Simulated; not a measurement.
# Lattice dynamics of SnGe (model cell, started as layered BN type), part 3 of 3

Wanted: phonon frequencies of SnGe (model cell, started as layered BN type) and what follows from them.

DFT LDA, scalar-relativistic, plane waves, PAW; PAW set soft_1.

So far. Step 4 (Tight relaxation): The forces vanish by symmetry and the pressure is 0.004 GPa, within the tolerances set. The cell now holds 27.04 Å³/atom. Step 5 (Modes at Γ): Before it was imposed, the acoustic sum rule was missed by 2.5e-5 eV/Å². Small misses are needed for a sound result but don't prove that mesh and cutoff are converged. The lowest optical mode is real, 34.5 cm⁻¹. The relaxed cell has a = 4.671, c = 5.725 Å (conventional setting).

The structure was built from a prototype and need not be the compound's stable phase.

## 6. Response at finite wavevector (continued)

Harmonic thermodynamic functions per atom, from the density of states. Interpolated from a 3×3×2 q mesh. Thermodynamic functions, by row:

| T (K) | F_vib (meV/atom) | S (J/mol-atom/K) | C_V (J/mol-atom/K) |
| --- | --- | --- | --- |
| 0 | 20.03 | 0 | 0 |
| 50 | 17.75 | 10.62 | 12.89 |
| 100 | 9.14 | 22.11 | 19.87 |
| 200 | -22.35 | 37.31 | 23.42 |
| 300 | -66.35 | 47 | 24.24 |
| 400 | -118.9 | 54.02 | 24.54 |
| 500 | -177.8 | 59.51 | 24.68 |
| 600 | -241.9 | 64.02 | 24.76 |
| 700 | -310.3 | 67.84 | 24.81 |
| 800 | -382.3 | 71.15 | 24.84 |
| 900 | -457.6 | 74.08 | 24.86 |
| 1000 | -535.8 | 76.7 | 24.88 |

Harmonic mean-square displacement, third of the trace. Interpolated from a 3×3×2 q mesh. Mean square displacements, by row:

| T (K) | Sn1 U_eq (Å²) | Sn2 U_eq (Å²) | Ge3 U_eq (Å²) | Ge4 U_eq (Å²) |
| --- | --- | --- | --- | --- |
| 0 | 0.00256 | 0.00256 | 0.00307 | 0.00307 |
| 100 | 0.01383 | 0.01383 | 0.01435 | 0.01435 |
| 300 | 0.04061 | 0.04061 | 0.04164 | 0.04164 |
| 600 | 0.08105 | 0.08105 | 0.08301 | 0.08301 |

Symmetry leaves 6 wavevectors to solve. The lowest mode among them, the acoustic zeros apart, lies at q = (0, 0.333, 0) and is real, 12.3 cm⁻¹.

## 7. Isotope substitution, element Ge, natural mass 72.63 amu

An isotope changes the mass and not the force constants, so no new electronic calculation is needed; the shifts show which modes move this element.

The same force constants with the mass of Ge changed from 72.630 to 75.921 u (phonopy, no LO-TO term). Both lists are sorted by frequency; levels can cross, so a row need not hold one and the same mode. Modes under 3 cm⁻¹ are left out. Isotope shifts, by row, the first 40 of 45 rows:

| q | rank | natural mass (cm⁻¹) | changed mass (cm⁻¹) |
| --- | --- | --- | --- |
| 0 0 0 | 4 | 34.55 | 34.27 |
| 0 0 0 | 5 | 34.55 | 34.27 |
| 0 0 0 | 6 | 36.25 | 35.9 |
| 0 0 0 | 7 | 107.5 | 106.2 |
| 0 0 0 | 8 | 115.3 | 113.7 |
| 0 0 0 | 9 | 195.1 | 192.4 |
| 0 0 0 | 10 | 195.1 | 192.4 |
| 0 0 0 | 11 | 199.4 | 196.7 |
| 0 0 0 | 12 | 199.4 | 196.7 |
| 0 0 -0.5 | 1 | 18.21 | 18.06 |
| 0 0 -0.5 | 2 | 18.21 | 18.06 |
| 0 0 -0.5 | 3 | 18.21 | 18.06 |
| 0 0 -0.5 | 4 | 18.21 | 18.06 |
| 0 0 -0.5 | 5 | 76.32 | 75.6 |
| 0 0 -0.5 | 6 | 76.32 | 75.6 |
| 0 0 -0.5 | 7 | 112.7 | 111.3 |
| 0 0 -0.5 | 8 | 112.7 | 111.3 |
| 0 0 -0.5 | 9 | 196.4 | 193.7 |
| 0 0 -0.5 | 10 | 196.4 | 193.7 |
| 0 0 -0.5 | 11 | 196.4 | 193.7 |
| 0 0 -0.5 | 12 | 196.4 | 193.7 |
| 0 0.3333 0 | 1 | 12.28 | 12.18 |
| 0 0.3333 0 | 2 | 31.99 | 31.72 |
| 0 0.3333 0 | 3 | 36.69 | 36.39 |
| 0 0.3333 0 | 4 | 43.87 | 43.51 |
| 0 0.3333 0 | 5 | 81.74 | 81.14 |
| 0 0.3333 0 | 6 | 89.65 | 89.06 |
| 0 0.3333 0 | 7 | 119.4 | 117.7 |
| 0 0.3333 0 | 8 | 131.5 | 129.7 |
| 0 0.3333 0 | 9 | 162.3 | 159.9 |
| 0 0.3333 0 | 10 | 178.9 | 176.1 |
| 0 0.3333 0 | 11 | 184.2 | 181.7 |
| 0 0.3333 0 | 12 | 194.9 | 192.2 |
| 0 0.3333 -0.5 | 1 | 24.6 | 24.39 |
| 0 0.3333 -0.5 | 2 | 24.6 | 24.39 |
| 0 0.3333 -0.5 | 3 | 74.21 | 73.67 |
| 0 0.3333 -0.5 | 4 | 74.21 | 73.67 |
| 0 0.3333 -0.5 | 5 | 86.08 | 85.18 |
| 0 0.3333 -0.5 | 6 | 86.08 | 85.18 |
| 0 0.3333 -0.5 | 7 | 105.8 | 104.7 |

A mode of this element alone would shift by -2.19 %. The highest zone-centre frequency without the field goes from 199.4 to 196.7 cm⁻¹ (-1.4 %). The product of the frequency ratios over all optical modes at Γ is 0.898; the product rule, (m/m′)^(3k/2) (M′/M)^(3/2) with k = 2 such atoms and M the mass of the cell, gives 0.898.

## 8. Another isotope, element Sn, natural mass 118.71 amu

The same for Sn, from 118.71 to 123.91 u.

The same force constants with the mass of Sn changed from 118.710 to 123.905 u (phonopy, no LO-TO term). Both lists are sorted by frequency; levels can cross, so a row need not hold one and the same mode. Modes under 3 cm⁻¹ are left out. Isotope shifts, by row, the first 40 of 45 rows:

| q | rank | natural mass (cm⁻¹) | changed mass (cm⁻¹) |
| --- | --- | --- | --- |
| 0 0 0 | 4 | 34.55 | 34.08 |
| 0 0 0 | 5 | 34.55 | 34.08 |
| 0 0 0 | 6 | 36.25 | 35.81 |
| 0 0 0 | 7 | 107.5 | 106.5 |
| 0 0 0 | 8 | 115.3 | 114.3 |
| 0 0 0 | 9 | 195.1 | 193.5 |
| 0 0 0 | 10 | 195.1 | 193.5 |
| 0 0 0 | 11 | 199.4 | 197.9 |
| 0 0 0 | 12 | 199.4 | 197.9 |
| 0 0 -0.5 | 1 | 18.21 | 17.97 |
| 0 0 -0.5 | 2 | 18.21 | 17.97 |
| 0 0 -0.5 | 3 | 18.21 | 17.97 |
| 0 0 -0.5 | 4 | 18.21 | 17.97 |
| 0 0 -0.5 | 5 | 76.32 | 75.35 |
| 0 0 -0.5 | 6 | 76.32 | 75.35 |
| 0 0 -0.5 | 7 | 112.7 | 111.8 |
| 0 0 -0.5 | 8 | 112.7 | 111.8 |
| 0 0 -0.5 | 9 | 196.4 | 194.8 |
| 0 0 -0.5 | 10 | 196.4 | 194.8 |
| 0 0 -0.5 | 11 | 196.4 | 194.8 |
| 0 0 -0.5 | 12 | 196.4 | 194.8 |
| 0 0.3333 0 | 1 | 12.28 | 12.11 |
| 0 0.3333 0 | 2 | 31.99 | 31.56 |
| 0 0.3333 0 | 3 | 36.69 | 36.19 |
| 0 0.3333 0 | 4 | 43.87 | 43.27 |
| 0 0.3333 0 | 5 | 81.74 | 80.54 |
| 0 0.3333 0 | 6 | 89.65 | 88.29 |
| 0 0.3333 0 | 7 | 119.4 | 118.4 |
| 0 0.3333 0 | 8 | 131.5 | 130.5 |
| 0 0.3333 0 | 9 | 162.3 | 161.2 |
| 0 0.3333 0 | 10 | 178.9 | 177.9 |
| 0 0.3333 0 | 11 | 184.2 | 182.8 |
| 0 0.3333 0 | 12 | 194.9 | 193.4 |
| 0 0.3333 -0.5 | 1 | 24.6 | 24.27 |
| 0 0.3333 -0.5 | 2 | 24.6 | 24.27 |
| 0 0.3333 -0.5 | 3 | 74.21 | 73.1 |
| 0 0.3333 -0.5 | 4 | 74.21 | 73.1 |
| 0 0.3333 -0.5 | 5 | 86.08 | 85.11 |
| 0 0.3333 -0.5 | 6 | 86.08 | 85.11 |
| 0 0.3333 -0.5 | 7 | 105.8 | 104.8 |

A mode of this element alone would shift by -2.12 %. The highest zone-centre frequency without the field goes from 199.4 to 197.9 cm⁻¹ (-0.8 %). The product of the frequency ratios over all optical modes at Γ is 0.916; the product rule, (m/m′)^(3k/2) (M′/M)^(3/2) with k = 2 such atoms and M the mass of the cell, gives 0.915.

## 9. Results

```json
{
  "space group after relaxation (within 0.01 Å)": "P6_3/mmc",
  "volume per atom": "27.0 Å³",
  "electronic character": "no gap on this mesh",
  "highest optical mode at the zone centre (no LO-TO term)": "199 cm⁻¹",
  "lowest optical zone-centre mode": "34.5 cm⁻¹",
  "lowest mode on the q mesh (acoustic modes at Γ apart)": "12.3 cm⁻¹",
  "highest frequency on the path or at a solved wavevector": "199 cm⁻¹",
  "zero-point energy per atom": "20.0 meV",
  "heat capacity at 300 K": "24.2 J/(mol atoms K)",
  "vibrational entropy at 300 K": "47.0 J/(mol atoms K)",
  "Debye temperature (second moment)": "228 K",
  "imaginary modes on the 3×3×2 q mesh": "none"
}
```

In words: The structure is a minimum as far as tested: no mode is imaginary at the 6 irreducible wavevectors of the 3×3×2 mesh, and the softest away from the acoustic zeros lies at 12 cm⁻¹. The optical modes at Γ span 35 to 199 cm⁻¹. With no gap, or one that is small against the smearing, the frequencies hang on the k mesh and the smearing, most of all near Kohn anomalies. Spin-orbit coupling is left out, which can matter for the heavy elements here. The PAW files were made for PBE and serve the other functionals too. The starting cell was built on a prototype and not taken from a measurement, so the phase need not exist. These are harmonic frequencies at zero temperature: anharmonic shifts, linewidths and thermal expansion are left out.

Wall times in the study that this comes from, which may hold more runs than are used here (LDA, SnGe, 4 atoms, cutoff 420 eV), all on 4 threads of Arm Neoverse V1, shared host:

| run | k-mesh | q-mesh | runs | wall time |
| --- | --- | --- | --- | --- |
| SCF | 6×6×4 | – | 1 | 1.2 s |
| cell relaxation | 6×6×4 | – | 1 | 8.5 s |
| cell relaxation | 12×12×8 | – | 2 | 20 to 28 s each |
| DFPT phonons | 12×12×8 | – | 1 | 96 s |
| DFPT phonons | 12×12×8 | 3×3×2 | 1 | 13 min |

[Logs are printed without paths, hosts, clocks, repeated set-up lines and the standing remarks that a program may print on its own settings, such as how far it seeks lower states.]

[Hosts, paths, dates, database ids (printed as entryN), source tags and the programs' standing remarks are cut or masked in the printed files.]
